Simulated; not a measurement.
Records of electronic-structure calculations.

```
Pd(111) / 5.0 Å / 3 layers Os(0001) / 4.5 Å / Pd(111) under bias
1.0
     2.75050    0.00000    0.00000
    -1.37525    2.38201    0.00000
     0.00000    0.00000   72.68387
Pd Os
22 3
Direct
  0.00000 0.00000 0.09631
  0.33333 0.66667 0.12721
  0.66667 0.33333 0.15810
  0.00000 0.00000 0.18900
  0.33333 0.66667 0.21990
  0.66667 0.33333 0.25080
  0.00000 0.00000 0.28169
  0.33333 0.66667 0.31259
  0.66667 0.33333 0.34349
  0.00000 0.00000 0.37439
  0.33333 0.66667 0.40529
  0.00000 0.00000 0.59471
  0.33333 0.66667 0.62561
  0.66667 0.33333 0.65651
  0.00000 0.00000 0.68741
  0.33333 0.66667 0.71831
  0.66667 0.33333 0.74920
  0.00000 0.00000 0.78010
  0.33333 0.66667 0.81100
  0.66667 0.33333 0.84190
  0.00000 0.00000 0.87279
  0.33333 0.66667 0.90369
  0.66667 0.33333 0.47408
  0.33333 0.66667 0.50344
  0.66667 0.33333 0.53280
# method: plane-wave DFT, PBE, PAW files; density and current solved under bias between two reservoirs (Landauer), atoms on ideal sites; PAW set soft_1
# program: unnamed code
# settings of one run: cutoff 420 eV, 8×8×1 k-mesh, Fermi-Dirac occupations, smearing width 0.1 eV, lead face Pd(111), film Os(0001), film layers 3, gap left 5 Å, gap right 4.5 Å, PAW set soft 1
# cost: 2 runs, 12 min in all on 4 threads of Intel Xeon Platinum 8488C (Sapphire Rapids), shared host (the runs of this entry)
# notes: The program’s warnings: xc potential rough in thin density. On every other k-point the current without the probe differs by up to 26 % (at 0.5 V), so the mesh isn’t converged. Spin-orbit coupling is left out, which matters for Os.
# conductance at 0 V, with the probe: 1.1e14 S/m²
# current density at 0.5 V, with the probe: 5.21e13 A/m²
# voltage drop at 0.5 V, with the probe: 0.489 V
```

[Logs are printed without paths, hosts, clocks, repeated set-up lines and the standing remarks that a program may print on its own settings, such as how far it seeks lower states.]

[Hosts, paths, dates, database ids (printed as entryN), source tags and the programs' standing remarks are cut or masked in the printed files.]
